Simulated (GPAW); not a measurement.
## 1T-HgBr2 monolayer in an electric field

The cell holds 3 atoms: 2 Br and 1 Hg. Cell: a = 4.145 Å, b = 4.145 Å, c = 17.171 Å, α = 90.0°, β = 90.0°, γ = 120.0°. Vacuum lies along c.

```xyz
3
Lattice="4.1455 0.0000 0.0000 -2.0727 3.5901 0.0000 0.0000 0.0000 17.1712" Properties=species:S:1:pos:R:3
Br    2.0727    1.1967    7.0000
Hg    0.0000    0.0000    8.5856
Br    0.0000    2.3934   10.1712
```

```
method                                                                           : GPAW, PAW setups; slab in vacuum (and 2 further levels or steps)
program                                                                          : GPAW 26.7.0
settings of one run                                                              : mode pw, cutoff 400 eV, PBE, k mesh (9, 9), fermi-dirac smearing, smearing width 0.05 eV, nbands 160, dipole on, probe 4.8 Å, vac 7 Å
cost                                                                             : 9 runs, 38 min in all on 1 thread of Arm Neoverse N1, shared host (the runs of this entry)
notes                                                                            : The layer’s cell and atoms come from the relaxation; spin-orbit coupling and temperature are left out.
work function, both faces (Fermi level placed in the gap by the smearing)        : 5.92 eV
ionisation energy from the upper face (highest filled level on the mesh)         : 7.05 eV
electron affinity from the upper face (lowest empty Kohn-Sham level on the mesh) : 4.94 eV
dipole along the normal                                                          : -3.1e-4 e Å
induced dipole per field                                                         : 0.388 e Å per V/Å
out-of-plane polarisability per area, α/(ε0 A)                                   : 4.72 Å
```

The field induces 0.388 e Å per V/Å, a polarisable thickness α/(ε0 A) of 4.72 Å beside 3.17 Å between the outermost nuclei. A perfect conductor would give the distance between its two image planes; a dielectric of thickness t gives t(1 - 1/ε). The levels nearest the Fermi level on the mesh lie 2.11 eV apart, so the slab is gapped there: the smearing puts the Fermi level inside the gap, and from either face the ionisation energy is the work function plus 1.1 eV. Both are Kohn-Sham levels on the mesh, and semilocal gaps are too small, so the affinity tends to come out too large and the ionisation energy too small.

[Logs are printed without paths, hosts, clocks, repeated set-up lines and the standing remarks that a program may print on its own settings, such as how far it seeks lower states.]

[Hosts, paths, dates, database ids (printed as entryN), source tags and the programs' standing remarks are cut or masked in the printed files.]
